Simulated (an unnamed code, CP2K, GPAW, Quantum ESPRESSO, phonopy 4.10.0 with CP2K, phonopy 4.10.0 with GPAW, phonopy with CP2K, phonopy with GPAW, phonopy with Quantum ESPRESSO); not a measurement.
# BH3 (Pm-3m): bases and programs for finite displacements, part 2 of 2

How far do programs and bases agree on the phonons of BH3 (Pm-3m)?

Quantum ESPRESSO 7.5; DFT LDA, scalar-relativistic, plane waves, PseudoDojo norm-conserving pseudopotentials (first level; the others are named where they enter).

So far, highest frequency (cm⁻¹): step 5 (force constants by phonopy, Quantum ESPRESSO LDA (own cell)) 2126; step 7 (from forces to phonons, CP2K LDA DZVP-MOLOPT-SR-GTH) 1955.

The structure was built from a prototype and need not be the compound's stable phase.

### 8. Side by side: Quantum ESPRESSO LDA PseudoDojo 68 (own cell) and CP2K LDA DZVP-MOLOPT-SR-GTH 800

Modes are matched by rank at each shared wavevector, so modes of unlike symmetry can be paired where their order differs.

Worked out from the results:

| Property | Result |
| --- | --- |
| root-mean-square difference | 151.9 cm⁻¹ |
| largest difference | 480.2 cm⁻¹ |
| root-mean-square difference on the path | 114.9 cm⁻¹ |
| largest difference on the path | 480.2 cm⁻¹ |

The 12 of 45 modes that differ most. Frequencies side by side:

```
q (reciprocal lattice)  mode  Quantum ESPRESSO LDA PseudoDojo 68 (own cell) (cm⁻¹)  CP2K LDA DZVP-MOLOPT-SR-GTH 800 (cm⁻¹)
                 0 0 0     4                                                   408                                     681
                 0 0 0     5                                                   408                                     681
                 0 0 0     6                                                   408                                     681
              -0.5 0 0    10                                                  1570                                    1090
           -0.5 -0.5 0     2                                                   396                                   580.1
           -0.5 -0.5 0    11                                                  1529                                    1696
        -0.5 -0.5 -0.5     1                                                 416.9                                   573.3
        -0.5 -0.5 -0.5     7                                                  1034                                     852
        -0.5 -0.5 -0.5     8                                                  1034                                     852
        -0.5 -0.5 -0.5    10                                                  1249                                     982
        -0.5 -0.5 -0.5    11                                                  1249                                     982
        -0.5 -0.5 -0.5    12                                                  2126                                    1954
```

Lines: Quantum ESPRESSO LDA PseudoDojo 68 (own cell). The phonon branches at the labelled points (cm⁻¹):

```
  point  branch 1  branch 2  branch 3  branch 4  branch 9  branch 10  branch 11  branch 12
      Γ         0         0         0       408       626       1614       1614       1614
halfway       170       170       442       488       717       1595       1595       1621
      X       210       210       519       519       848       1570       1570       1630
halfway       233       478       515       637      1022       1200       1553       1873
      M       249       396       647       647       899       1101       1529       1966
halfway       210       398       488       554       909       1359       1577       1799
      Γ         0         0         0       408       626       1614       1614       1614
halfway       452       452       528       553       912       1378       1378       1920
      R       417       417       417       784      1034       1248       1248       2126
halfway       499       513       548       552      1014       1211       1394       1988
      X       210       210       519       519       848       1570       1570       1630
      R       417       417       417       784      1034       1248       1248       2126
halfway       407       547       547       580      1068       1088       1379       2059
      M       249       396       647       647       899       1101       1529       1966
```

The same for CP2K LDA DZVP-MOLOPT-SR-GTH 800:

```
point  branch 1  branch 2  branch 3  branch 4  branch 9  branch 10  branch 11  branch 12
    Γ         0         0         0       681       720       1749       1749       1749
    X       253       253       584       663       882       1090       1723       1723
    M       329       580       672       672       920        976       1696       1834
    Γ         0         0         0       681       720       1749       1749       1749
    R       573       573       573       759       982        982        982       1954
    X       253       253       584       663       882       1090       1723       1723
    R       573       573       573       759       982        982        982       1954
    M       329       580       672       672       920        976       1696       1834
```

Differences on the mesh leave out the acoustic modes at Γ and count each listed wavevector once.

The largest difference on the solved modes is 480.2 cm⁻¹, 23 % of the first level's highest frequency, between 1570 and 1090 cm⁻¹ as paired by rank.

### 9. Displaced cells, GPAW LDA

A uniform real-space grid takes the place of plane waves; its spacing sets the accuracy.

This step: DFT LDA, scalar-relativistic, real-space grid, GPAW PAW setups (GPAW 26.7.0).

forces.py

```python
import os
import numpy as np
from ase.io import read, write
from gpaw import GPAW, FermiDirac
from glob import glob
from ase.parallel import parprint, world

def calculator(label):
    return GPAW(mode='fd', h=0.14, xc='LDA', kpts={'size': (7, 7, 7), 'gamma': True}, occupations=FermiDirac(0.1),
                convergence={'forces': 1e-4, 'density': 1e-6}, maxiter=200, txt=label + '.txt')

forces = []
for name in sorted(glob('POSCAR-*')):
    atoms = read(name, format='vasp')
    atoms.calc = calculator(name.replace('POSCAR', 'disp'))
    forces.append(atoms.get_forces())
    parprint(name, 'energy', round(atoms.get_potential_energy(), 6), 'eV  largest force', round(float(abs(forces[-1]).max()), 5), 'eV/A', flush=True)
if world.rank == 0:
    np.save('forces.npy', np.array(forces))
```

POSCAR

```
B  H 
 1.0000000000000000
     2.7825746999999987    0.0000000000000000    0.0000000000000000
     0.0000000000000000    2.7825746999999987    0.0000000000000000
     0.0000000000000000    0.0000000000000000    2.7825746999999987
 B   H  
   1   3
Direct
  0.0000000000000000  0.0000000000000000  0.0000000000000000
  0.5000000000000000  0.0000000000000000  0.0000000000000000
  0.0000000000000000  0.5000000000000000  0.0000000000000000
  0.0000000000000000  0.0000000000000000  0.5000000000000000
```

displace.py

```python
import phonopy
from phonopy.interface.calculator import read_crystal_structure, write_supercells_with_displacements

cell, info = read_crystal_structure('POSCAR', interface_mode='vasp')
ph = phonopy.Phonopy(cell, supercell_matrix=[2, 2, 2], primitive_matrix='P')
ph.generate_displacements(distance=0.02)
write_supercells_with_displacements('vasp', ph.supercell, ph.supercells_with_displacements)
ph.save('phonopy_disp.yaml')
print(len(ph.supercells_with_displacements), 'displaced supercells of', len(ph.supercell), 'atoms')
```

Started as:

```sh
$ python displace.py
$ mpirun -n 4 gpaw python forces.py
```

Numbers from this step:

| Item | Value |
| --- | --- |
| net force left over, by displaced cell | 0.00638, 0.00315 eV/Å |

The largest force components lie between 0.13 and 0.24 eV/Å.

### 10. From forces to phonons, GPAW LDA

phonons.py

```python
import numpy as np
import phonopy

ph = phonopy.load('phonopy_disp.yaml', produce_fc=False, is_nac=False)
f = np.load('forces.npy')
ph.forces = f - f.mean(axis=1, keepdims=True)
ph.produce_force_constants()
ph.symmetrize_force_constants()
ph.run_mesh([2, 2, 2], is_gamma_center=True)
for q, w, x in zip(ph.mesh.qpoints, ph.mesh.weights, ph.mesh.frequencies):
    print('q', np.round(q, 4), 'weight', w, 'THz', np.round(x, 3))
ph.run_mesh([15, 15, 15], is_gamma_center=True)
ph.run_thermal_properties(temperatures=[100, 300], cutoff_frequency=0.05)
for t, F, S, C in zip(*ph.thermal_properties.thermal_properties):
    print(f'T {t:.0f} K  F {F:.3f} kJ/mol  S {S:.3f} J/K/mol  Cv {C:.3f} J/K/mol')
```

Started as:

```sh
$ python phonons.py
```

Worked out from the results:

```yaml
highest_optical_zone_centre_mode_no_lo_to_term: 1645 cm⁻¹
lowest_optical_zone_centre_mode: 482.6 cm⁻¹
lowest_mode_on_the_q_mesh_acoustic_ones_at_the_zone_centre_apart: 241.8 cm⁻¹
```

No LO-TO term; unit eigenvectors of the mass-weighted matrix. The modes at Γ (shares of kinetic energy by element, %):

```
mode  frequency (cm⁻¹)  symmetry  B %  H %
   1               0.0       T1u   78   22
   2               0.0       T1u   78   22
   3               0.0       T1u   78   22
   4             482.6       T1u   21   79
   5             482.6       T1u   21   79
   6             482.6       T1u   21   79
   7             655.9       T2u    0  100
   8             655.9       T2u    0  100
   9             655.9       T2u    0  100
  10            1644.8       T1u    1   99
  11            1644.8       T1u    1   99
  12            1644.8       T1u    1   99
```

Frequencies (cm⁻¹) at each irreducible wavevector; negative means imaginary. Frequencies by wavevector:

```
 q (fractions)  star  mode 1  mode 2  mode 3  mode 4  mode 10  mode 11  mode 12
         0 0 0     1       0       0       0   482.6     1645     1645     1645
      -0.5 0 0     3   241.8   241.8   586.5   586.5     1604     1604     1620
   -0.5 -0.5 0     3     279   484.1   669.7   669.7     1119     1562     1977
-0.5 -0.5 -0.5     1   497.7   497.7   497.7   789.6     1256     1256     2137
```

The highest mode goes from 2126 cm⁻¹ in the first level to 2137 cm⁻¹ in the same cell.

### 11. The two compared: Quantum ESPRESSO LDA PseudoDojo 68 (own cell) and GPAW LDA h 0.14

Modes are paired by rank here, not by symmetry.

Worked out from the results:

```yaml
root_mean_square_difference: 53.73 cm⁻¹
largest_difference: 218.3 cm⁻¹
root_mean_square_difference_on_the_path: 46.3 cm⁻¹
largest_difference_on_the_path: 218.3 cm⁻¹
```

The 12 of 45 modes that differ most. Frequencies side by side:

```
q (reciprocal lattice)  mode  Quantum ESPRESSO LDA PseudoDojo 68 (own cell) (cm⁻¹)  GPAW LDA h 0.14 (cm⁻¹)
                 0 0 0     4                                                   408                   482.6
                 0 0 0     5                                                   408                   482.6
                 0 0 0     6                                                   408                   482.6
              -0.5 0 0     3                                                 519.2                   586.5
              -0.5 0 0     4                                                 519.2                   586.5
              -0.5 0 0     6                                                 656.5                   732.9
           -0.5 -0.5 0     2                                                   396                   484.1
           -0.5 -0.5 0     7                                                 844.4                   885.4
           -0.5 -0.5 0     9                                                 899.2                    1118
        -0.5 -0.5 -0.5     1                                                 416.9                   497.7
        -0.5 -0.5 -0.5     2                                                 416.9                   497.7
        -0.5 -0.5 -0.5     3                                                 416.9                   497.7
```

Lines: Quantum ESPRESSO LDA PseudoDojo 68 (own cell). The phonon branches at the labelled points (cm⁻¹):

```
  point  branch 1  branch 2  branch 3  branch 4  branch 9  branch 10  branch 11  branch 12
      Γ         0         0         0       408       626       1614       1614       1614
halfway       170       170       442       488       717       1595       1595       1621
      X       210       210       519       519       848       1570       1570       1630
halfway       233       478       515       637      1022       1200       1553       1873
      M       249       396       647       647       899       1101       1529       1966
halfway       210       398       488       554       909       1359       1577       1799
      Γ         0         0         0       408       626       1614       1614       1614
halfway       452       452       528       553       912       1378       1378       1920
      R       417       417       417       784      1034       1248       1248       2126
halfway       499       513       548       552      1014       1211       1394       1988
      X       210       210       519       519       848       1570       1570       1630
      R       417       417       417       784      1034       1248       1248       2126
halfway       407       547       547       580      1068       1088       1379       2059
      M       249       396       647       647       899       1101       1529       1966
```

The same for GPAW LDA h 0.14:

```
point  branch 1  branch 2  branch 3  branch 4  branch 9  branch 10  branch 11  branch 12
    Γ         0         0         0       483       656       1645       1645       1645
    X       242       242       586       586       879       1604       1604       1620
    M       279       484       670       670      1118       1119       1562       1977
    Γ         0         0         0       483       656       1645       1645       1645
    R       498       498       498       790      1058       1256       1256       2137
    X       242       242       586       586       879       1604       1604       1620
    R       498       498       498       790      1058       1256       1256       2137
    M       279       484       670       670      1118       1119       1562       1977
```

Differences on the mesh leave out the acoustic modes at Γ and count each listed wavevector once.

The largest difference on the solved modes is 218.3 cm⁻¹, 10 % of the first level's highest frequency, between 899 and 1118 cm⁻¹ as paired by rank.

### 12. The ladder

Results are set side by side.

No LO-TO term in any row. Ladder, by row:

```
                                        level  volume (Å³/atom)  highest (cm⁻¹)  mean of the real modes (cm⁻¹)  deepest imaginary point, path included (cm⁻¹; 0: none)  zero-point energy (eV/cell)  supercell
Quantum ESPRESSO LDA PseudoDojo 68 (own cell)             5.386            2126                          866.4                                                       0                       0.6445      2x2x2
              CP2K LDA DZVP-MOLOPT-SR-GTH 800             5.386            1955                          883.2                                                       0                        0.657      2x2x2
                              GPAW LDA h 0.14             5.386            2137                          904.2                                                       0                       0.6726      2x2x2
```

The highest mode spans 1955.0 to 2137.2 cm⁻¹ over the rows.

### 13. Outcome

| Quantity | Value |
| --- | --- |
| space group after relaxation | Pm-3m |
| highest optical zone-centre mode (no LO-TO term) (first level) | 1614 cm⁻¹ |
| lowest mode on the q mesh (acoustic ones at the zone centre apart) (first level) | 210.4 cm⁻¹ |
| highest frequency, Quantum ESPRESSO LDA PseudoDojo 68 (own cell) | 2126 cm⁻¹ |
| highest frequency, CP2K LDA DZVP-MOLOPT-SR-GTH 800 | 1955 cm⁻¹ |
| highest frequency, GPAW LDA h 0.14 | 2137 cm⁻¹ |

What this shows: In the first level's cell, GPAW LDA h 0.14 misses Quantum ESPRESSO LDA PseudoDojo 68 by 2.5 %, and CP2K LDA DZVP-MOLOPT-SR-GTH 800, the farthest, misses it by 7.1 % of its highest frequency (root mean square). With Quantum ESPRESSO LDA, BH3 is stable on the wavevectors solved, and its spectrum reaches 2126 cm⁻¹. CP2K LDA DZVP-MOLOPT-SR-GTH 800 and GPAW LDA h 0.14 stand 6.6 % apart by the same measure. The levels ran on unlike k meshes (2×2×2, 5×5×5 and 7×7×7), which enters the differences in a metal. Where modes are paired by rank, a crossing of modes can hide larger changes than these shares show. These are harmonic frequencies at zero temperature: anharmonic shifts and linewidths and thermal expansion are left out. In a metal the frequencies hang on the k mesh and the smearing, most of all near Kohn anomalies. The unnamed code's run uses PAW files made for PBE under another functional. The q mesh stands for a supercell only 5.6 Å across, so branches between the solved wavevectors are rough. The structure is a hypothetical one, built on a prototype. The electrons are smeared by 0.0999611 and 0.1 eV in the forces, which acts like an electron temperature; in a metal or semimetal, modes can move by several per cent with it and with the k mesh.

[Host names and launcher messages were left out of these logs when they were recorded.]

[Logs are printed without paths, hosts, clocks, repeated set-up lines and the standing remarks that a program may print on its own settings, such as how far it seeks lower states.]

[Hosts, paths, dates, database ids (printed as entryN), source tags and the programs' standing remarks are cut or masked in the printed files.]
